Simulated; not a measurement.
# La on Ni(100): change of the work function, part 2 of 5

How does one ordered layer of La (hollow site) change the work function of Ni(100), and what dipole does each adsorbate carry?

Plane-wave DFT, PBE, built-in PAW.

So far, work function, upper face (eV): step 2 (the clean slab) 4.88.

## (3) The covered slab

System of this step: La/Ni(100). The cell holds 17 atoms: 16 Ni and 1 La. Its edges and angles: a = 4.978 Å, b = 4.978 Å, c = 26.233 Å, α = 90.0°, β = 90.0°, γ = 90.0°. Vacuum lies along c.

The clean slab as it ended is repeated in the plane and the adsorbate is set on one face; the cell's size fixes the coverage, and the k-mesh shrinks with it to keep the sampling density about even. Adsorbate and upper layers relax, since the dipole depends on the height.

input.yaml reads:

```yaml
crystal:
  lattice:
    - [4.9780317396, 0.0, 0.0]
    - [0.0, 4.9780317396, 0.0]
    - [0.0, 0.0, 26.2325396705]
  atoms:
    - { symbol: Ni, position: [0.25, 0.25, 0.3430853479], spin: 0.76 }
    - { symbol: Ni, position: [0.0, 0.0, 0.4101775938], spin: 0.69 }
    - { symbol: Ni, position: [0.25, 0.25, 0.4781142549], spin: 0.7 }
    - { symbol: Ni, position: [0.0, 0.0, 0.5426704668], spin: 0.76 }
    - { symbol: Ni, position: [0.25, 0.75, 0.3430853479], spin: 0.76 }
    - { symbol: Ni, position: [0.0, 0.5, 0.4101775938], spin: 0.69 }
    - { symbol: Ni, position: [0.25, 0.75, 0.4781142549], spin: 0.7 }
    - { symbol: Ni, position: [0.0, 0.5, 0.5426704668], spin: 0.76 }
    - { symbol: Ni, position: [0.75, 0.25, 0.3430853479], spin: 0.76 }
    - { symbol: Ni, position: [0.5, 0.0, 0.4101775938], spin: 0.69 }
    - { symbol: Ni, position: [0.75, 0.25, 0.4781142549], spin: 0.7 }
    - { symbol: Ni, position: [0.5, 0.0, 0.5426704668], spin: 0.76 }
    - { symbol: Ni, position: [0.75, 0.75, 0.3430853479], spin: 0.76 }
    - { symbol: Ni, position: [0.5, 0.5, 0.4101775938], spin: 0.69 }
    - { symbol: Ni, position: [0.75, 0.75, 0.4781142549], spin: 0.7 }
    - { symbol: Ni, position: [0.5, 0.5, 0.5426704668], spin: 0.76 }
    - { symbol: La, position: [0.25, 0.25, 0.6569146521] }
magnetization:
  spin_polarized: true
kpoints:
  mp_grid: { grid: [6, 6, 1] }
hamiltonian:
  xc: pbe
scf:
  occupations: { method: fermi_dirac, width: 0.1 }
  convergence: { dr2_threshold: 1.0e-08 }
efield:
  axis: 3
  dipole_correction: true
  ramp_position: 0.97
  ramp_width: 0.06
relax:
  f_tol: 0.02
  max_steps: 60
  constraints: [{ sites: [0, 1, 4, 5, 8, 9, 12, 13] }]
output:
  bader: true
  dos: { projected: true, e_range: [-8, 4] }
  write_potential: true
  write_density: true
  volumetric_format: npy
  elf: true
```

Started as:

```
$ dft run input.yaml --threads 4 --pin off --max-ram 12288MiB --backend cpu --events-out ev --progress --plain --runs-dir out
```

Numbers of over 12 decimals in the logs are rounded to 6 here.

The program printed:

```text
La: projections on atomic orbitals take those of the free atom [Kr 4d10] 4f0 5s2 5p6 5d1 6s2, of charge +0.00 (hamiltonian.pseudopotentials.projection_atoms); the dataset's partial waves leave at most 1.9e-5 of an orbital's norm unspanned inside its sphere
[...]
Crystal: 17 atoms, lattice volume = 650.063 Å³
Basis set: ecut = 420 eV, 12763 PW (Γ), exchange–correlation on 72×72×360 points (8 copies of the dense FFT grid, shifted against one another)
Bands: 187, of which v1, the nominal top of the filled ones, is band 150 counted from 1 (149 counted from 0)
Symmetry: 8 space group operations
k-points: 10 of 36
[...]
Starting moments: Σ|m| = 11.64 μB on 16 of 17 sites
[...]
SCF iter   1: F=—  HF=-99664.450313 eV  |F-HF|=—  |Δ(HF+E_count)|=         —  Δρ=1.61e-2 (↑1.58e-2 ↓1.61e-2)  dr2=7.44e1  dr2_m=5.44e-1  M=11.579 μB ∫|m|=12.193 μB  β_m=1.00  ethr=3.10e-3  p=-0.000 e·Å  D=-6.32e-7 V/Å  ΔV_dip=0.00 eV  dr2_dipole=1.89e1  V_vac-E_F(+/−)=6.81/6.81 eV  ⟨swp⟩=9.8  Hψ=18134  notcnv=0  defer=166
[...]
SCF iter  33: F=-99678.938225 eV  HF=-99678.938225 eV  |F-HF|=1.09e-9  |Δ(HF+E_count)|=   1.03e-8  Δρ=4.81e-7 (↑2.93e-7 ↓4.81e-7)  dr2=1.97e-9  dr2_m=3.39e-10  M=10.026 μB ∫|m|=12.178 μB  ethr=1.42e-12  p=0.281 e·Å  D=7.83e-2 V/Å  ΔV_dip=-2.05 eV  dr2_dipole=8.20e-11  V_vac-E_F(+/−)=2.83/4.89 eV  ⟨swp⟩=14.1  Hψ=28962  notcnv=0
SCF 1 converged in 33 iterations: F = -99678.938225 eV  dr2 = 1.97e-9
[...]
relax step   1: F+E_penalty+E_count = -99678.93822506 eV  Δ(F+E_penalty+E_count) = +0.000e0 eV  max|allowed force component| = 2.347e0 eV/Å  Δτ_max = 0.0000 Å  (33 SCF iters, accepted)
[...]
SCF iter  19: F=-99679.471664 eV  HF=-99679.471664 eV  |F-HF|=1.46e-11  |Δ(HF+E_count)|=   1.56e-8  Δρ=1.76e-7 (↑1.47e-7 ↓1.76e-7)  dr2=1.00e-9  dr2_m=3.50e-11  M=9.927 μB ∫|m|=11.897 μB  ethr=3.34e-12  p=0.287 e·Å  D=8.00e-2 V/Å  ΔV_dip=-2.10 eV  dr2_dipole=5.21e-11  V_vac-E_F(+/−)=2.79/4.89 eV  ⟨swp⟩=11.3  Hψ=24303  notcnv=0
SCF 2 converged in 19 iterations: F = -99679.471664 eV  dr2 = 1.00e-9
relax step   2: F+E_penalty+E_count = -99679.47166416 eV  Δ(F+E_penalty+E_count) = -5.334e-1 eV  max|allowed force component| = 2.533e0 eV/Å  Δτ_max = 0.1950 Å  (19 SCF iters, accepted)
SCF iter   1: F=—  HF=-99680.107668 eV  |F-HF|=—  |Δ(HF+E_count)|=         —  Δρ=4.21e-3 (↑3.00e-3 ↓4.21e-3)  dr2=4.37e-1  dr2_m=5.92e-2  M=9.689 μB ∫|m|=11.632 μB  β_m=1.00  ethr=1.05e-3  p=0.287 e·Å  D=8.00e-2 V/Å  ΔV_dip=-2.10 eV  dr2_dipole=2.78e-3  V_vac-E_F(+/−)=2.81/4.91 eV  ⟨swp⟩=5.5  Hψ=9081  notcnv=0  defer=117
[...]
SCF iter  17: F=-99680.053231 eV  HF=-99680.053231 eV  |F-HF|=1.14e-9  |Δ(HF+E_count)|=   6.21e-8  Δρ=4.45e-7 (↑4.19e-7 ↓4.45e-7)  dr2=5.17e-9  dr2_m=7.44e-10  M=9.710 μB ∫|m|=11.582 μB  ethr=3.34e-12  p=0.301 e·Å  D=8.38e-2 V/Å  ΔV_dip=-2.20 eV  dr2_dipole=1.33e-9  V_vac-E_F(+/−)=2.69/4.89 eV  ⟨swp⟩=11.3  Hψ=26566  notcnv=0
SCF 3 converged in 17 iterations: F = -99680.053231 eV  dr2 = 5.17e-9
relax step   3: F+E_penalty+E_count = -99680.05323097 eV  Δ(F+E_penalty+E_count) = -5.816e-1 eV  max|allowed force component| = 2.532e0 eV/Å  Δτ_max = 0.1938 Å  (17 SCF iters, accepted)
[...]
relax step   4: F+E_penalty+E_count = -99680.56860903 eV  Δ(F+E_penalty+E_count) = -5.154e-1 eV  max|allowed force component| = 2.092e0 eV/Å  Δτ_max = 0.1938 Å  (17 SCF iters, accepted)
[...]
relax step   5: F+E_penalty+E_count = -99680.90926471 eV  Δ(F+E_penalty+E_count) = -3.407e-1 eV  max|allowed force component| = 1.073e0 eV/Å  Δτ_max = 0.1972 Å  (16 SCF iters, accepted)
[...]
relax step   6: F+E_penalty+E_count = -99681.02631409 eV  Δ(F+E_penalty+E_count) = -1.170e-1 eV  max|allowed force component| = 3.700e-1 eV/Å  Δτ_max = 0.2000 Å  (15 SCF iters, accepted)
[...]
relax step   7: F+E_penalty+E_count = -99681.05726638 eV  Δ(F+E_penalty+E_count) = -3.095e-2 eV  max|allowed force component| = 9.166e-2 eV/Å  Δτ_max = 0.0587 Å  (13 SCF iters, accepted)
[...]
relax step   8: F+E_penalty+E_count = -99681.05926451 eV  Δ(F+E_penalty+E_count) = -1.998e-3 eV  max|allowed force component| = 6.593e-2 eV/Å  Δτ_max = 0.0161 Å  (13 SCF iters, accepted)
SCF iter   1: F=—  HF=-99681.059623 eV  |F-HF|=—  |Δ(HF+E_count)|=         —  Δρ=1.66e-4 (↑1.66e-4 ↓1.49e-4)  dr2=1.44e-3  dr2_m=7.24e-5  M=8.701 μB ∫|m|=10.299 μB  β_m=1.00  ethr=4.04e-6  p=0.359 e·Å  D=9.99e-2 V/Å  ΔV_dip=-2.62 eV  dr2_dipole=3.18e-4  V_vac-E_F(+/−)=2.28/4.90 eV  ⟨swp⟩=2.0  Hψ=6668  notcnv=0  defer=145
[...]
SCF iter  13: F=-99681.059611 eV  HF=-99681.059611 eV  |F-HF|=4.51e-10  |Δ(HF+E_count)|=  6.40e-10  Δρ=1.65e-7 (↑5.35e-8 ↓1.65e-7)  dr2=4.94e-10  dr2_m=3.68e-11  M=8.694 μB ∫|m|=10.288 μB  ethr=1.00e-12  p=0.359 e·Å  D=9.99e-2 V/Å  ΔV_dip=-2.62 eV  dr2_dipole=3.30e-11  V_vac-E_F(+/−)=2.28/4.90 eV  ⟨swp⟩=9.3  Hψ=22584  notcnv=0
SCF 9 converged in 13 iterations: F = -99681.059611 eV  dr2 = 4.94e-10
relax step   9: F+E_penalty+E_count = -99681.05961067 eV  Δ(F+E_penalty+E_count) = -3.462e-4 eV  max|allowed force component| = 5.804e-3 eV/Å  Δτ_max = 0.0075 Å  (13 SCF iters, accepted)
NSCF: frozen V_eff on 10 k-points
[...]
SCF converged after 13 iterations
Magnetization: 8.6945 μB (153.8472 up, 145.1528 down)
Absolute magnetization: 10.2981 μB (∫|ρ↑−ρ↓|, with the PAW one-centre terms)
[...]
Per-site moments (μB) at R_I (Å): [(0.750890, 1.026719), (0.685083, 1.016408), (0.619207, 1.021650), (0.310122, 1.007097), (0.770205, 1.026719), (0.685083, 1.016408), (0.595685, 1.021550), (0.310122, 1.007097), (0.770205, 1.026719), (0.685083, 1.016408), (0.595685, 1.021550), (0.310122, 1.007097), (0.753000, 1.026719), (0.685083, 1.016408), (0.571355, 1.016408), (0.310122, 1.007097), (-0.053309, 1.083723)]
Free energy (F): -99681.059611 eV
[...]
Internal energy: -99680.161552 eV  (E = F + TS)
E sigma→0 (E₀):  -99680.610581 eV
Entropy (-TS):   -0.898059 eV (-52.827 meV/atom)
Fermi energy:    3.161397 eV
Dipole field:    D = 0.099917 V/Å  (p = 0.358948 e·Å, saw-weighted, corrected)
Work function:   Φ+ = 2.2778 eV   Φ− = 4.8988 eV
[...]
--- Forces (eV/Å), atoms counted from 1 ---
  atom   1  Ni     0.00000000     0.00000000     0.36038704
  atom   2  Ni     0.06459584     0.06459584    -0.32779057
  atom   3  Ni    -0.00000000     0.00000000    -0.00157480
  atom   4  Ni     0.00161307     0.00161307     0.00045691
  atom   5  Ni     0.00000000     0.00000000     0.31109199
  atom   6  Ni     0.06459584    -0.06459584    -0.32779057
  atom   7  Ni    -0.00000000     0.00000000    -0.00309745
  atom   8  Ni     0.00161307    -0.00161307     0.00045691
  atom   9  Ni    -0.00000000     0.00000000     0.31109199
  atom  10  Ni    -0.06459584     0.06459584    -0.32779057
  atom  11  Ni    -0.00000000     0.00000000    -0.00309745
  atom  12  Ni    -0.00161307     0.00161307     0.00045691
  atom  13  Ni    -0.00000000     0.00000000     0.33671493
  atom  14  Ni    -0.06459584    -0.06459584    -0.32779057
  atom  15  Ni    -0.00000000     0.00000000    -0.00580400
  atom  16  Ni    -0.00161307    -0.00161307     0.00045691
  atom  17  La     0.00000000     0.00000000     0.00363142
  max |Σ_I F_I| component: 9.03e-6 eV/Å
--- Band table (eV; the first three rows and the last of 20) ---
  k-point 0 ↑: bands = [... 146 lower, 2.6484, 2.7363, 2.7615, 2.8070, 2.9722, 3.1578, 3.1632, 3.2921, ... 33 higher]
  k-point 1 ↑: bands = [... 146 lower, 2.6262, 2.6491, 2.6760, 2.7422, 2.8352, 2.9785, 2.9907, 3.0295, ... 33 higher]
  k-point 2 ↑: bands = [... 146 lower, 2.5672, 2.5970, 2.6032, 2.6511, 2.6798, 2.7195, 2.7428, 3.2366, ... 33 higher]
  k-point 9 ↓: bands = [... 146 lower, 2.8849, 2.8965, 3.2376, 3.3488, 3.3488, 3.3785, 3.3957, 3.4562, ... 33 higher]
--- Relaxed structure (9 steps of the walk, 9 accepted, 0 SCFs on fresh bases) ---
  F+E_penalty+E_count = -99681.05961067 eV   max|allowed force component| = 5.804e-3 eV/Å
  atoms:
    - { symbol: Ni, position: [0.25, 0.25, 0.3430853479] }
    - { symbol: Ni, position: [0.0, 0.0, 0.410178] }
    - { symbol: Ni, position: [0.25, 0.25, 0.479159] }
    - { symbol: Ni, position: [-0.00477795, -0.00477795, 0.544267] }
    - { symbol: Ni, position: [0.25, 0.750000, 0.3430853479] }
    - { symbol: Ni, position: [0.0, 0.5, 0.410178] }
    - { symbol: Ni, position: [0.25, 0.750000, 0.477864] }
    - { symbol: Ni, position: [-0.00477795, 0.504778, 0.544267] }
    - { symbol: Ni, position: [0.750000, 0.25, 0.3430853479] }
    - { symbol: Ni, position: [0.5, 0.0, 0.410178] }
    - { symbol: Ni, position: [0.750000, 0.25, 0.477864] }
    - { symbol: Ni, position: [0.504778, -0.00477795, 0.544267] }
    - { symbol: Ni, position: [0.750000, 0.750000, 0.3430853479] }
    - { symbol: Ni, position: [0.5, 0.5, 0.410178] }
    - { symbol: Ni, position: [0.750000, 0.750000, 0.475915] }
    - { symbol: Ni, position: [0.504778, 0.504778, 0.544267] }
    - { symbol: La, position: [0.25, 0.25, 0.617445] }
--- Bader charges: 17 sites ---
  site symbol  charge [e]  shift [e]    m [muB]
     0     Ni     -0.0158     0.0001     0.7116
     1     Ni      0.0173     0.0001     0.6467
     2     Ni      0.0184     0.0002     0.5877
     3     Ni     -0.2360     0.0005     0.2769
     4     Ni     -0.0154     0.0001     0.7322
     5     Ni      0.0173     0.0001     0.6467
     6     Ni      0.0014     0.0001     0.5643
     7     Ni     -0.2361     0.0005     0.2769
     8     Ni     -0.0154     0.0001     0.7322
     9     Ni      0.0172     0.0001     0.6467
    10     Ni      0.0014     0.0001     0.5643
    11     Ni     -0.2360     0.0005     0.2769
    12     Ni     -0.0135     0.0000     0.7139
    13     Ni      0.0173     0.0001     0.6467
    14     Ni     -0.0120     0.0002     0.5397
    15     Ni     -0.2361     0.0005     0.2769
    16     La      0.9262     0.0023    -0.1459
  estimated error of the sums over rays = 4.9e-4 e
```

It took 26 min on 4 threads of Intel Xeon Platinum 8259CL at 2.50GHz (Skylake/Cascade Lake), shared host; peak memory 4.1 GiB; 1.6 h of CPU time.

Step by step:

```tsv
step	energy less that of the first step (eV)	largest force component (eV/Å)
1	0.0000	2.3467
2	-0.5334	2.5327
3	-1.1150	2.5323
4	-1.6304	2.0922
5	-1.9710	1.0728
6	-2.0881	0.3700
7	-2.1190	0.0917
8	-2.1210	0.0659
9	-2.1214	0.0058
```

Forces are held to the 8 operations that the run works with; a distortion that breaks them can't arise in this run.

The atoms that moved most (Å):

```tsv
atom	dx	dy	dz	length
La17	0.000	0.000	-1.035	1.035
Ni15	0.000	0.000	-0.058	0.058
Ni16	0.024	0.024	0.042	0.054
Ni8	-0.024	0.024	0.042	0.054
Ni12	0.024	-0.024	0.042	0.054
Ni4	-0.024	-0.024	0.042	0.054
Ni3	0.000	0.000	0.027	0.027
Ni11	0.000	0.000	-0.007	0.007
```

This step gave:

```
energy at zero smearing        : -99680.6106 eV
total moment                   : 8.694 μB
work function, upper face      : 2.278 eV
work function, lower face      : 4.899 eV
dipole along the normal        : 0.3589 e·Å
step between the vacuum levels : -2.621 eV
```

Running mean over 1.76 Å of the planar mean; the ramp of the sawtooth is left out. Table of electron's electrostatic potential energy less the Fermi level by z:

z (Å), electron's electrostatic potential energy less the Fermi level (eV) and a bar from the least value:
```
      3.5        4.9 ##############################
      4.0        4.9 ##############################
      4.5        4.9 ##############################
      5.0        4.9 ##############################
      5.5        4.9 ##############################
      6.0        4.9 ##############################
      6.5        4.8 ##############################
      7.0        4.4 #############################
      7.5        2.9 ##########################
      8.0       -1.7 #################
      8.5       -7.4 ######
      9.0       -9.9 #
      9.5      -10.2 
     10.0      -10.3 
     10.5      -10.3 
     11.0      -10.3 
     11.5      -10.2 
     12.0      -10.2 
     12.5      -10.3 
     13.0      -10.4 
     13.5      -10.4 
     14.0      -10.3 
     14.5       -9.8 #
     15.0       -7.4 ######
     15.5       -4.0 #############
     16.0       -3.2 ##############
     16.5       -3.1 ##############
     17.0       -1.8 #################
     17.5        0.0 ####################
     18.0        1.3 #######################
     18.5        1.8 ########################
     19.0        2.1 ########################
     19.5        2.2 #########################
     20.0        2.2 #########################
     20.5        2.3 #########################
     21.0        2.3 #########################
     21.5        2.3 #########################
     22.0        2.3 #########################
     22.5        2.3 #########################
     23.0        2.3 #########################
```

The density of states has structure finer than the step of the table below, so its rows give means over 0.25 eV, whole bins alone (the curve runs from -8 to 1.98 eV). Peaks (eV: height): total -2.170: 76.0, -1.680: 62.3, -1.560: 80.4, -1.260: 55.2, -1.200: 63.2, -0.930: 60.8, -0.570: 66.6; up -2.230: 36.4, -2.170: 60.3, -2.080: 32.7, -1.680: 38.2, -1.560: 39.8, -0.870: 33.5, -0.570: 44.8; down -2.470: 29.9, -1.770: 31.0, -1.560: 40.5, -1.200: 36.0, -0.930: 33.9, -0.240: 32.6, 0.210: 32.0.

Table of density of states by energy, zero at the Fermi level; means over each step; values in states/eV a cell:

```tsv
energy (eV)	total	up	down
-7.75	1.11	0.556	0.553
-7.50	1.05	0.527	0.523
-7.25	1.12	0.560	0.556
-7.00	1.15	0.579	0.569
-6.75	1.38	0.679	0.701
-6.50	2.48	1.25	1.23
-6.25	2.78	1.41	1.38
-6.00	2.07	1.07	1.01
-5.75	2.69	1.41	1.28
-5.50	2.93	1.53	1.40
-5.25	3.72	1.99	1.73
-5.00	3.98	2.30	1.68
-4.75	5.20	2.59	2.61
-4.50	8.64	5.83	2.81
-4.25	12.6	7.93	4.66
-4.00	16.2	9.85	6.40
-3.75	24.5	16.6	7.89
-3.50	21.9	14.3	7.65
-3.25	29.1	11.8	17.3
-3.00	27.4	16.9	10.5
-2.75	28.5	15.5	13.0
-2.50	31.6	16.5	15.1
-2.25	45.9	31.2	14.7
-2.00	37.2	20.3	16.9
-1.75	45.0	21.6	23.4
-1.50	47.9	24.9	22.9
-1.25	50.7	26.5	24.2
-1.00	52.7	27.3	25.4
-0.75	50.6	29.4	21.2
-0.50	47.0	23.7	23.2
-0.25	31.6	5.65	26.0
0.00	25.7	4.53	21.2
0.25	23.6	3.16	20.4
0.50	10.5	3.78	6.73
0.75	8.63	3.77	4.86
1.00	8.72	3.66	5.06
1.25	8.32	4.74	3.58
1.50	11.8	5.21	6.58
1.75	15.9	7.03	8.83
```

Projected DOS per atom over height of the atomic layer and energy from the Fermi level. Layers: Ni4 Ni4 Ni4 Ni4 La from below.

Values in states/eV, 22 rows by 5 columns, each cell a mean:
```
 0.2  0.3  0.2  0.4 12.3
 0.3  0.3  0.3  0.3  3.3
 0.3  0.3  0.3  0.3  2.1
 1.1  1.0  0.9  0.6  1.5
 2.1  1.6  1.7  1.3  0.8
 2.9  2.3  2.8  2.5  0.8
 4.1  2.8  2.6  3.4  1.3
 3.3  2.4  2.6  3.1  1.2
 2.5  1.8  2.1  3.3  1.3
 2.3  2.6  2.3  2.5  0.6
 1.5  1.8  1.6  1.7  0.4
 1.2  2.0  1.9  1.4  0.3
 0.9  1.9  1.8  1.0  0.3
 0.6  1.1  1.1  0.6  0.2
 0.3  0.5  0.5  0.3  0.1
 0.2  0.3  0.3  0.2  0.1
 0.1  0.2  0.2  0.1  0.1
 0.1  0.2  0.2  0.1  0.1
 0.1  0.2  0.2  0.1  0.1
 0.0  0.1  0.1  0.0  0.0
 0.0  0.1  0.1  0.0  0.0
 0.0  0.1  0.1  0.0  0.0
```
Columns: height of the atomic layer (Å) from 9 to 16.2; rows upwards: energy from the Fermi level (eV) from -7.96 to 1.95.

Projected DOS per atom, spin up over height of the atomic layer and energy from the Fermi level. Layers: Ni4 Ni4 Ni4 Ni4 La from below.

Values in states/eV, 22 rows by 5 columns, each cell a mean:
```
0.1 0.1 0.1 0.2 5.8
0.1 0.2 0.1 0.1 1.6
0.1 0.1 0.1 0.1 1.0
0.1 0.1 0.2 0.2 0.8
0.2 0.2 0.3 0.3 0.4
1.1 1.2 1.4 1.3 0.3
2.3 1.6 1.4 1.7 0.5
1.8 1.3 1.3 1.8 0.7
1.6 0.8 0.9 1.5 0.5
1.5 1.6 1.5 1.5 0.4
1.0 1.1 1.0 0.9 0.2
0.6 0.8 0.8 0.7 0.1
0.6 1.3 1.2 0.6 0.2
0.4 0.7 0.7 0.4 0.1
0.2 0.4 0.3 0.2 0.1
0.1 0.2 0.2 0.1 0.0
0.1 0.1 0.1 0.1 0.0
0.1 0.1 0.1 0.1 0.0
0.1 0.1 0.1 0.1 0.0
0.0 0.1 0.1 0.0 0.0
0.0 0.1 0.1 0.0 0.0
0.0 0.1 0.1 0.0 0.0
```
Columns: height of the atomic layer (Å) from 9 to 16.2; rows upwards: energy from the Fermi level (eV) from -7.96 to 1.95.

Projected DOS per atom, spin down over height of the atomic layer and energy from the Fermi level. Layers: Ni4 Ni4 Ni4 Ni4 La from below.

Values in states/eV, 22 rows by 5 columns, each cell a mean:
```
0.1 0.2 0.1 0.2 6.5
0.1 0.1 0.1 0.1 1.7
0.2 0.2 0.2 0.2 1.1
1.0 0.8 0.7 0.4 0.7
1.9 1.4 1.4 1.0 0.4
1.8 1.2 1.4 1.2 0.5
1.8 1.2 1.1 1.7 0.8
1.5 1.1 1.3 1.3 0.5
0.9 1.0 1.2 1.8 0.8
0.9 1.0 0.8 1.0 0.2
0.5 0.7 0.6 0.8 0.2
0.5 1.2 1.1 0.7 0.2
0.3 0.5 0.6 0.4 0.2
0.2 0.4 0.4 0.3 0.1
0.1 0.2 0.2 0.1 0.1
0.1 0.1 0.1 0.1 0.0
0.1 0.1 0.1 0.1 0.0
0.1 0.1 0.1 0.1 0.0
0.1 0.1 0.1 0.1 0.0
0.0 0.1 0.1 0.0 0.0
0.0 0.1 0.1 0.0 0.0
0.0 0.1 0.1 0.0 0.0
```
Columns: height of the atomic layer (Å) from 9 to 16.2; rows upwards: energy from the Fermi level (eV) from -7.96 to 1.95.

Site moment by atom:

```tsv
atom	site moment (μB)
Ni1	0.751
Ni2	0.685
Ni3	0.619
Ni4	0.310
Ni5	0.770
Ni6	0.685
Ni7	0.596
Ni8	0.310
Ni9	0.770
Ni10	0.685
Ni11	0.596
Ni12	0.310
Ni13	0.753
Ni14	0.685
Ni15	0.571
Ni16	0.310
La17	-0.053
```

Spin density in the ca plane at fractional y = 0.250, with atoms of Ni and La within 0.2 Å of it.

Ten even steps from '0' (0.0 e/Å³) to '9' (2.3 e/Å³), each cell a mean:
```
00000000000000000000000000000000000000000000
00000100000000000000000000000000000000000000
00003820000000451000000000000000000000000000
00003720000000451000000000000000000000000000
00000100000000010000000000000000000000000000
00000000000000000000000000000000000000000000
00000000000000000000000000000000000000000000
00000000000000000000000000000000000000000000
00001310000000231000000000000000000000000000
00004920000000481000000000000000000000000000
00001310000000231000000000000000000000000000
00000000000000000000000000000000000000000000
00000000000000000000000000000000000000000000
```
Columns run along c (16.0 Å, from fractional 0.28 to 0.89 of the cell), rows up along a (5.0 Å). Atoms in or near the plane, at fractional coordinates: Ni at (0.34, 0.25), Ni at (0.48, 0.25), Ni at (0.34, 0.75), Ni at (0.48, 0.75), La at (0.62, 0.25).

(Part 2 of 5 ends here.)

[Logs are printed without paths, hosts, clocks, repeated set-up lines and the standing remarks that a program may print on its own settings, such as how far it seeks lower states.]

[Hosts, paths, dates, database ids (printed as entryN), source tags and the programs' standing remarks are cut or masked in the printed files.]

[Maps of the electrostatic potential energy from the program leave out the sawtooth potential of an applied field or a dipole correction, so their vacuum need not be flat; planar profiles and work functions include it.]

[The density of states shown here was stored with 400 of the rows of the run's finer table, so its peaks can read low, often by over a quarter, or be missed, and its means over a window can be off by a tenth or more.]
